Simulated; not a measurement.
# 1T-ZrSe2 monolayer in a perpendicular field

Wanted: the out-of-plane response of the 1T-ZrSe2 monolayer. A positive field points along +c.

Program: an electronic-structure code. Level of theory: plane-wave DFT, PBE-D3(BJ), built-in PAW (set soft_1); PAW set soft_1. Results are calculated unless marked as measured.

## (1) Set-up

The cell holds 3 atoms: 2 Se and 1 Zr. Its edges and angles: a = 3.800 Å, b = 3.800 Å, c = 37.963 Å, α = 90.0°, β = 90.0°, γ = 120.0°. Vacuum lies along c.

## (2) Relaxation

The starting cell is a guess, so the in-plane lattice and the atoms are relaxed first, with the slab cut off from its images along the normal.

File input.yaml:

```yaml
crystal:
  lattice:
    - [3.8, 0.0, 0.0]
    - [-1.9, 3.2908965344, 0.0]
    - [0.0, 0.0, 37.9633461679]
  atoms:
    - { symbol: Se, position: [0.6666666667, 0.3333333333, 0.4543856573] }
    - { symbol: Zr, position: [0.0, 0.0, 0.5] }
    - { symbol: Se, position: [0.3333333333, 0.6666666667, 0.5456143427] }
  periodic: [true, true, false]
kpoints:
  mp_grid: { grid: [12, 12, 1] }
hamiltonian:
  xc: pbe
  dispersion: d3bj
  pseudopotentials: { kind: paw, paw: { folder: soft_1 } }
scf:
  occupations: { method: fermi_dirac, width: 0.05 }
  convergence: { dr2_threshold: 1.0e-09 }
relax:
  f_tol: 0.004
  max_steps: 90
  cell: {}
output:
  write_potential: true
  write_density: true
  volumetric_format: npy
```

Launch:

```bash
> dft run input.yaml --threads 2 --pin off --max-ram 3072MiB --backend cpu --events-out ev --progress --plain --runs-dir out
```

Numbers of over 12 decimals in the logs are rounded to 6 here.

The log of the run:

```text
Warning: relax.cell: scf.convergence.dr2_threshold = 1e-9 eV is looser than the 1.65506566831e-10 eV advised for a relaxation that steers and ends on the stress (1e-10 eV for each atom of the cell: 3, times the square of relax.cell.stress_2d_tol = 0.05 N/m over 13.5 Å (the atoms' height at the walk's start and 5 Å past either face), 3.714e-2 GPa, over a crystal's default 0.05). What an SCF threshold leaves in a stress goes as its square root, and in the free energy as the threshold itself, and one threshold admits the most on a small cell: [figures from the program's tests cut] Set scf.convergence.dr2_threshold to 1.65506566831e-10 eV or tighter. [rest of the remark cut]
Engine: dft, aarch64-unknown-linux-gnu
Pseudopotentials: kind: paw
Pseudopotential: Se, paw, valence charge 16, recommended cutoff 420 eV (normal), soft_1/Se.paw
Pseudopotential: Zr, paw, valence charge 12, recommended cutoff 420 eV (normal), soft_1/Zr.paw
Functional definition: PBE
  parameter kappa = 0.804
  parameter beta = 0.066725
  exchange = pbe_x(kappa = kappa, mu = beta*pi^2/3)
  correlation = pbe_c(beta = beta)
Crystal: 3 atoms, lattice volume = 474.747 Å³
Basis set: ecut = 420 eV, 9307 PW (Γ), exchange–correlation on 54×54×512 points (8 copies of the dense FFT grid, shifted against one another)
Bands: 27, of which v1, the nominal top of the filled ones, is band 22 counted from 1 (21 counted from 0)
Symmetry: 12 space group operations
Space group: P-3m1 (ITA 164), of the structure as read, at distance tolerance 7.8e-5 Å
k-points: 19 of 144
Non-local potential: Se, projectors of the file, l = 0: 2, l = 1: 2, l = 2: 3, l = 3: 1
Non-local potential: Zr, projectors of the file, l = 0: 3, l = 1: 2, l = 2: 2, l = 3: 1
PAW form: soft (Blöchl's): semilocal exchange-correlation on the pseudo side does not see the compensation charge
PAW one-centre angular grid: Se, 590 points (default); XC on 64 Gauss nodes
PAW one-centre angular grid: Zr, 590 points (default); XC on 64 Gauss nodes
Initial density: superposition of atomic densities (neutral atoms: chi_scale 0, normalization atom)
Initial wavefunctions: pseudopotential atomic-orbital guess
Functional: x = pbe(κ = 0.804, μ = 0.219515), c = pbe(β = 0.066725)
SCF iter   1: F=—  HF=-15127.207114 eV  |F-HF|=—  |Δ(HF+E_count)|=         —  Δρ=1.59e-2  dr2=2.08e0  ethr=3.10e-3  ⟨swp⟩=13.3  Hψ=3070  notcnv=0
preconditioner: auto → Resta (q_TF=auto, 1.835 Å⁻¹)  ε∞=1.7  [insulator: Δε(μ)=0.816 eV  Ē_g=7.994 eV  σ=0.050 eV  W_gap=1.00  n_scr=22 (ndim 8)  ℏωp=6.8 eV  f_vac=0.802  D(μ)=0.00/eV (n_scr^D=0)  ε∞_Penn≈1.7  vacuum switching on, ρ_ref=4.6e-3 e/Å³]
SCF iter   2: F=—  HF=-15126.838623 eV  |F-HF|=—  |Δ(HF+E_count)|=   3.68e-1  Δρ=8.93e-3  dr2=1.21e0  ethr=3.10e-3  ⟨swp⟩=4.0  Hψ=1229  notcnv=0  defer=7
preconditioner: auto → LDOS  [metal: Δε(μ)=0.116 eV  Ē_g=7.083 eV  σ=0.050 eV  W_gap=0.45  n_scr=22 (ndim 8)  ℏωp=6.8 eV  f_vac=0.804  D(μ)=0.69/eV (n_scr^D=6)  β→1.0]
SCF iter   3: F=—  HF=-15126.754257 eV  |F-HF|=—  |Δ(HF+E_count)|=   8.44e-2  Δρ=4.90e-3  dr2=5.30e-1  ethr=2.76e-3  ⟨swp⟩=3.0  Hψ=858  notcnv=0  defer=7
SCF iter   4: F=—  HF=-15126.682727 eV  |F-HF|=—  |Δ(HF+E_count)|=   7.15e-2  Δρ=2.06e-3  dr2=7.32e-2  ethr=1.20e-3  ⟨swp⟩=2.5  Hψ=796  notcnv=0  defer=3
SCF iter   5: F=—  HF=-15126.675017 eV  |F-HF|=—  |Δ(HF+E_count)|=   7.71e-3  Δρ=4.13e-4  dr2=1.83e-3  ethr=1.66e-4  ⟨swp⟩=2.9  Hψ=811  notcnv=0  defer=3
SCF iter   6: F=—  HF=-15126.674988 eV  |F-HF|=—  |Δ(HF+E_count)|=   2.90e-5  Δρ=1.14e-4  dr2=4.12e-5  ethr=4.17e-6  ⟨swp⟩=2.8  Hψ=991  notcnv=0  defer=3
SCF iter   7: F=—  HF=-15126.675019 eV  |F-HF|=—  |Δ(HF+E_count)|=   3.07e-5  Δρ=4.67e-5  dr2=1.71e-5  ethr=9.37e-8  ⟨swp⟩=4.1  Hψ=1177  notcnv=0  defer=3
SCF iter   8: F=—  HF=-15126.675014 eV  |F-HF|=—  |Δ(HF+E_count)|=   4.94e-6  Δρ=2.05e-5  dr2=2.96e-6  ethr=3.88e-8  ⟨swp⟩=2.2  Hψ=781  notcnv=0  defer=3
SCF iter   9: F=—  HF=-15126.675087 eV  |F-HF|=—  |Δ(HF+E_count)|=   7.37e-5  Δρ=1.38e-6  dr2=1.11e-8  ethr=6.73e-9  ⟨swp⟩=2.9  Hψ=1025  notcnv=0  defer=3
SCF iter  10: F=—  HF=-15126.675087 eV  |F-HF|=—  |Δ(HF+E_count)|=   5.77e-9  Δρ=5.25e-7  dr2=1.93e-9  ethr=2.53e-11  ⟨swp⟩=3.5  Hψ=1118  notcnv=0  defer=3
SCF iter  11: F=-15126.675087 eV  HF=-15126.675087 eV  |F-HF|=4.49e-10  |Δ(HF+E_count)|=  3.69e-10  Δρ=1.01e-7  dr2=5.24e-11  ethr=2.27e-12  ⟨swp⟩=11.8  Hψ=3581  notcnv=0
SCF 1 converged in 11 iterations: F = -15126.675087 eV  dr2 = 5.24e-11
  greatest PAW one-centre occupation: 1.000 electrons in one spin orbital (limit 2), on the Se atom at site 2 (counted from 0), in its partial waves of l = 2
relax step   1: F+E_penalty+E_count = -15126.67508740 eV  Δ(F+E_penalty+E_count) = +0.000e0 eV  max|allowed force component| = 1.419e0 eV/Å  Δτ_max = 0.0000 Å  P = -3.690 N/m  Ω = 474.747 Å³  fix = [c, alpha, beta]  reactions: c -0.000 N/m  (11 SCF iters, accepted)
Crystal: 3 atoms, lattice volume = 470.164 Å³
Basis set: ecut = 420 eV, 9235 PW (Γ), exchange–correlation on 54×54×512 points (8 copies of the dense FFT grid, shifted against one another)
Initial density: handed on by an earlier stage of this run
Initial wavefunctions: those handed on with the density
iter 1 solved again at ethr=6.19e-4 eV; its pass at ethr=3.10e-3 eV (dr2=2.72e-1 eV) is discarded
SCF iter   1: F=—  HF=-15126.942679 eV  |F-HF|=—  |Δ(HF+E_count)|=         —  Δρ=4.02e-3  dr2=2.73e-1  ethr=6.19e-4  ⟨swp⟩=1.9  Hψ=3292  notcnv=0
preconditioner: auto → Resta (q_TF=auto, 1.838 Å⁻¹)  ε∞=1.8  [insulator: Δε(μ)=0.443 eV  Ē_g=7.775 eV  σ=0.050 eV  W_gap=0.97  n_scr=22 (ndim 8)  ℏωp=6.9 eV  f_vac=0.820  D(μ)=0.02/eV (n_scr^D=0)  ε∞_Penn≈1.8  vacuum switching on, ρ_ref=4.4e-3 e/Å³]
SCF iter   2: F=—  HF=-15126.919531 eV  |F-HF|=—  |Δ(HF+E_count)|=   2.31e-2  Δρ=3.08e-3  dr2=1.42e-1  ethr=6.19e-4  ⟨swp⟩=3.9  Hψ=936  notcnv=0
SCF iter   3: F=—  HF=-15126.893003 eV  |F-HF|=—  |Δ(HF+E_count)|=   2.65e-2  Δρ=1.03e-3  dr2=4.58e-3  ethr=3.23e-4  ⟨swp⟩=3.7  Hψ=967  notcnv=0
SCF iter   4: F=—  HF=-15126.892357 eV  |F-HF|=—  |Δ(HF+E_count)|=   6.46e-4  Δρ=2.49e-4  dr2=2.07e-4  ethr=1.04e-5  ⟨swp⟩=3.5  Hψ=1073  notcnv=0
SCF iter   5: F=—  HF=-15126.892389 eV  |F-HF|=—  |Δ(HF+E_count)|=   3.19e-5  Δρ=8.41e-5  dr2=2.11e-5  ethr=4.71e-7  ⟨swp⟩=3.8  Hψ=1165  notcnv=0
SCF iter   6: F=—  HF=-15126.892403 eV  |F-HF|=—  |Δ(HF+E_count)|=   1.35e-5  Δρ=1.31e-5  dr2=7.58e-7  ethr=4.79e-8  ⟨swp⟩=2.8  Hψ=761  notcnv=0
SCF iter   7: F=—  HF=-15126.892482 eV  |F-HF|=—  |Δ(HF+E_count)|=   7.96e-5  Δρ=4.29e-6  dr2=6.51e-8  ethr=1.72e-9  ⟨swp⟩=4.1  Hψ=1248  notcnv=0
[...]
Crystal: 3 atoms, lattice volume = 467.056 Å³
Basis set: ecut = 420 eV, 9199 PW (Γ), exchange–correlation on 54×54×512 points (8 copies of the dense FFT grid, shifted against one another)
iter 1 solved again at ethr=3.82e-5 eV; its pass at ethr=3.10e-3 eV (dr2=1.68e-2 eV) is discarded
SCF iter   1: F=—  HF=-15126.917751 eV  |F-HF|=—  |Δ(HF+E_count)|=         —  Δρ=1.05e-3  dr2=1.44e-2  ethr=3.82e-5  ⟨swp⟩=2.3  Hψ=3062  notcnv=0
preconditioner: auto → Resta (q_TF=auto, 1.840 Å⁻¹)  ε∞=1.8  [insulator: Δε(μ)=0.456 eV  Ē_g=7.837 eV  σ=0.050 eV  W_gap=0.98  n_scr=22 (ndim 8)  ℏωp=6.9 eV  f_vac=0.815  D(μ)=0.02/eV (n_scr^D=0)  ε∞_Penn≈1.8  vacuum switching on, ρ_ref=4.5e-3 e/Å³]
SCF iter   2: F=—  HF=-15126.916827 eV  |F-HF|=—  |Δ(HF+E_count)|=   9.23e-4  Δρ=7.93e-4  dr2=9.72e-3  ethr=3.28e-5  ⟨swp⟩=2.7  Hψ=812  notcnv=0
SCF iter   3: F=—  HF=-15126.915257 eV  |F-HF|=—  |Δ(HF+E_count)|=   1.57e-3  Δρ=3.18e-4  dr2=5.13e-4  ethr=2.21e-5  ⟨swp⟩=2.8  Hψ=832  notcnv=0
SCF iter   4: F=—  HF=-15126.915182 eV  |F-HF|=—  |Δ(HF+E_count)|=   7.56e-5  Δρ=7.78e-5  dr2=6.22e-5  ethr=1.17e-6  ⟨swp⟩=3.1  Hψ=863  notcnv=0
SCF iter   5: F=—  HF=-15126.915189 eV  |F-HF|=—  |Δ(HF+E_count)|=   7.42e-6  Δρ=2.30e-5  dr2=2.47e-6  ethr=1.41e-7  ⟨swp⟩=3.7  Hψ=1083  notcnv=0
SCF iter   6: F=—  HF=-15126.915265 eV  |F-HF|=—  |Δ(HF+E_count)|=   7.57e-5  Δρ=6.64e-6  dr2=4.46e-7  ethr=5.60e-9  ⟨swp⟩=3.1  Hψ=916  notcnv=0
SCF iter   7: F=—  HF=-15126.915265 eV  |F-HF|=—  |Δ(HF+E_count)|=   1.24e-7  Δρ=1.79e-6  dr2=4.60e-8  ethr=1.01e-9  ⟨swp⟩=3.2  Hψ=1064  notcnv=0
SCF iter   8: F=—  HF=-15126.915265 eV  |F-HF|=—  |Δ(HF+E_count)|=   4.87e-8  Δρ=5.69e-7  dr2=5.32e-9  ethr=1.05e-10  ⟨swp⟩=3.2  Hψ=846  notcnv=0
SCF iter   9: F=-15126.915265 eV  HF=-15126.915265 eV  |F-HF|=2.73e-11  |Δ(HF+E_count)|=   2.14e-9  Δρ=1.92e-7  dr2=7.65e-10  ethr=2.27e-12  ⟨swp⟩=12.2  Hψ=3685  notcnv=0
SCF 3 converged in 9 iterations: F = -15126.915265 eV  dr2 = 7.65e-10
relax step   3: F+E_penalty+E_count = -15126.91526509 eV  Δ(F+E_penalty+E_count) = -2.278e-2 eV  max|allowed force component| = 3.848e-2 eV/Å  Δτ_max = 0.0545 Å  P = -0.399 N/m  Ω = 467.056 Å³  energy of the carried Pulay correction = +5.294e-5 eV  fix = [c, alpha, beta]  reactions: c -0.000 N/m  (9 SCF iters, accepted)
[...]
relax step   4: F+E_penalty+E_count = -15126.91628919 eV  Δ(F+E_penalty+E_count) = -1.024e-3 eV  max|allowed force component| = 7.746e-3 eV/Å  Δτ_max = 0.0016 Å  P = -0.115 N/m  Ω = 464.508 Å³  energy of the carried Pulay correction = +7.068e-5 eV  fix = [c, alpha, beta]  reactions: c -0.000 N/m  (7 SCF iters, accepted)
[...]
relax step   5: F+E_penalty+E_count = -15126.91639358 eV  Δ(F+E_penalty+E_count) = -1.044e-4 eV  max|allowed force component| = 5.629e-4 eV/Å  Δτ_max = 0.0010 Å  P = -0.010 N/m  Ω = 463.496 Å³  energy of the carried Pulay correction = +7.775e-5 eV  fix = [c, alpha, beta]  reactions: c -0.000 N/m  (6 SCF iters, accepted)
Initial wavefunctions: pseudopotential atomic-orbital guess (no wavefunctions were taken with the density)
iter 1 solved again at ethr=7.39e-7 eV; its pass at ethr=3.10e-3 eV (dr2=3.25e-4 eV) is discarded
SCF iter   1: F=—  HF=-15126.916215 eV  |F-HF|=—  |Δ(HF+E_count)|=         —  Δρ=6.83e-6  dr2=5.30e-8  ethr=7.39e-7  ⟨swp⟩=5.9  Hψ=4911  notcnv=0
eigensolver tolerance schedule: the retry pair's looser diagonalisation over-reported the residual by 6132.89 of it (diagonalisation noise at an unbounded share of the residual, at the tolerance the schedule requests for it); recorded, not acted on — ethr = c·dr2/N_el stays at c = 1.0e-1
preconditioner: auto → Resta (q_TF=auto, 1.843 Å⁻¹)  ε∞=1.8  [insulator: Δε(μ)=0.380 eV  Ē_g=7.839 eV  σ=0.050 eV  W_gap=0.95  n_scr=22 (ndim 8)  ℏωp=6.9 eV  f_vac=0.815  D(μ)=0.04/eV (n_scr^D=0)  ε∞_Penn≈1.8  vacuum switching on, ρ_ref=4.5e-3 e/Å³]
SCF iter   2: F=—  HF=-15126.916300 eV  |F-HF|=—  |Δ(HF+E_count)|=   8.49e-5  Δρ=3.39e-6  dr2=2.08e-8  ethr=1.21e-10  ⟨swp⟩=5.2  Hψ=1646  notcnv=0
SCF iter   3: F=—  HF=-15126.916300 eV  |F-HF|=—  |Δ(HF+E_count)|=   8.70e-9  Δρ=1.69e-6  dr2=1.87e-8  ethr=4.73e-11  ⟨swp⟩=3.2  Hψ=812  notcnv=0
SCF iter   4: F=—  HF=-15126.916300 eV  |F-HF|=—  |Δ(HF+E_count)|=  4.35e-10  Δρ=5.96e-7  dr2=1.51e-9  ethr=4.24e-11  ⟨swp⟩=2.2  Hψ=672  notcnv=0
SCF iter   5: F=-15126.916300 eV  HF=-15126.916300 eV  |F-HF|=1.49e-10  |Δ(HF+E_count)|=  2.24e-10  Δρ=1.82e-7  dr2=1.09e-10  ethr=2.27e-12  ⟨swp⟩=15.7  Hψ=3832  notcnv=0
SCF 6 converged in 5 iterations: F = -15126.916300 eV  dr2 = 1.09e-10
relax step   6: F+E_penalty+E_count = -15126.91629986 eV  Δ(F+E_penalty+E_count) = +9.372e-5 eV  max|allowed force component| = 6.320e-4 eV/Å  Δτ_max = 0.0000 Å  P = -0.009 N/m  Ω = 463.496 Å³  fix = [c, alpha, beta]  reactions: c -0.000 N/m  stress off target by 8.91e-3 N/m on what of the cell is left free  SCF on the basis re-selected at this cell (its energy is not comparable with the rows above)  (5 SCF iters)
basis re-selected at this cell: Δ(F+E_penalty+E_count) = +9.372e-5 eV, ΔP = +0.001 N/m vs the last step (what re-selecting the basis moved, of the pressure what is left beyond the Pulay correction that the steps carried, after the strain that the cell walked since its last selection, with what the two solves' SCF thresholds leave and, on support functions, any second-order correction that the steps lacked; it is no m [...]
SCF converged after 5 iterations
Free energy (F): -15126.916300 eV
Harris-Foulkes:  -15126.916300 eV  (|F-HF|=1.49e-10)
Internal energy: -15126.915789 eV  (E = F + TS)
E sigma→0 (E₀):  -15126.916044 eV
Entropy (-TS):   -0.000511 eV (-0.170 meV/atom)
Fermi energy:    -5.355041 eV
--- Per-component energies (eV) ---
  E_band       = -1522.420766
  E_kinetic    = 537.210084
  E_local      = -118384.125093  (includes V_loc(G=0)·N_el)
  E_nonlocal   = -636.186822
  E_hartree    = 58897.463568
  E_xc         = -325.819695
  E_vxc        = -364.621032  (∫ρ·V_xc dr)
  E_paw        = -7223.305578  (= ΣΔE_a)
  E_vpaw       = -469.625795  (= ΣTr[D̂ρ^β])
  E_aug_tail   = -0.000780  (compensation charges beyond the density's cutoff)
  E_ewald      = 52008.666968
  E_disp       = -0.818441  (pairwise vdW)
  E_smearing   = -0.000511  (= −TS)
  E_closure    = -0.000000  (closes the sum)
  Σ components = -15126.916300   (vs F -15126.916300, Δ=0.00e0)
--- Forces (eV/Å), atoms counted from 1 ---
  atom   1  Se     0.00000000     0.00000000    -0.00063201
  atom   2  Zr     0.00000000     0.00000000     0.00000000
  atom   3  Se     0.00000000    -0.00000000     0.00063201
  max |Σ_I F_I| component: 2.31e-18 eV/Å
--- 2D stress c σ (N/m, compression-positive) ---
       -0.008905      -0.000000      -0.000000
       -0.000000      -0.008905       0.000000
       -0.000000       0.000000      -0.000000
  P = ½ c Tr σ = -0.0089 N/m
--- Band table (eV; the first three rows and the last of 19) ---
  k-point 0: bands = [... 18 lower, -8.0267, -6.7692, -5.5204, -5.5204, -4.4183, -4.4183, -3.9001, -1.0445, ... 1 higher]
  k-point 1: bands = [... 18 lower, -7.9927, -6.5658, -6.1205, -5.7853, -4.3503, -4.1302, -3.7307, -1.4924, ... 1 higher]
  k-point 2: bands = [... 18 lower, -7.9155, -7.1642, -6.3274, -6.2005, -4.4861, -3.6607, -3.3950, -1.9336, ... 1 higher]
  k-point 18: bands = [... 18 lower, -9.0223, -7.7236, -7.7236, -7.5816, -3.6159, -3.1120, -3.1120, -1.0953, ... 1 higher]
  the weakly bound empty levels are not read free of the cell's end (no_gap_told)
--- Relaxed structure (5 steps of the walk, 5 accepted, 1 SCFs on fresh bases) ---
  F+E_penalty+E_count = -15126.91629986 eV   max|allowed force component| = 6.320e-4 eV/Å   (the final SCF, on the basis selected at the relaxed cell)
  cell:  # Å, volume = 463.4962 Å³
    - [3.754703, 0.0, 0]
    - [-1.877351, 3.251668, 0]
    - [0, 0, 37.9633461679]
  atoms:
    - { symbol: Se, position: [0.666667, 0.333333, 0.458016] }
    - { symbol: Zr, position: [0, 0, 0.5] }
    - { symbol: Se, position: [0.333333, 0.666667, 0.541984] }
```

Elapsed: 49 s, on 2 threads of Arm Neoverse V1, shared host; peak memory 0.74 GiB; 95 s of CPU time.

Relaxation path:

```
step  energy less that of the first step (eV)  largest force component (eV/Å)  volume (Å³)
   1                                   0.0000                          1.4190       474.75
   2                                  -0.2174                          0.4614       470.16
   3                                  -0.2402                          0.0385       467.06
   4                                  -0.2412                          0.0077       464.51
   5                                  -0.2413                          0.0006       463.50
  6*                                  -0.2412                          0.0006       463.50
```

Relaxation steps marked * repeat the geometry before them on a plane-wave basis chosen anew for their cell, so energy and pressure can jump there.

Forces are held to the 12 operations that the run works with; a distortion that breaks them can't arise in this run.

```
cell as run  before  after  change
      a (Å)   3.800  3.755  -1.2 %
      b (Å)   3.800  3.755  -1.2 %
```

The atoms that moved most (Å, along periodic axes as changes of fractional coordinates times the final cell, across vacuum about the mean position):

```
atom     dx     dy      dz  length
 Se1  0.000  0.000   0.138   0.138
 Se3  0.000  0.000  -0.138   0.138
```

The relaxed structure:

```xyz
3
Lattice="3.7547 0.0000 0.0000 -1.8774 3.2517 0.0000 0.0000 0.0000 37.9633" Properties=species:S:1:pos:R:3
Se    1.8774    1.0839   17.3878
Zr    0.0000    0.0000   18.9817
Se    0.0000    2.1678   20.5755
```

This step gave:

```
energy at zero smearing : -15126.9160 eV
```

The lattice constant a goes from 3.800 to 3.755 Å.

[end of part 1 of 2]

[Logs are printed without paths, hosts, clocks, repeated set-up lines and the standing remarks that a program may print on its own settings, such as how far it seeks lower states.]

[Hosts, paths, dates, database ids (printed as entryN), source tags and the programs' standing remarks are cut or masked in the printed files.]

[Maps of the electrostatic potential energy from the program leave out the sawtooth potential of an applied field or a dipole correction, so their vacuum need not be flat; planar profiles and work functions include it.]
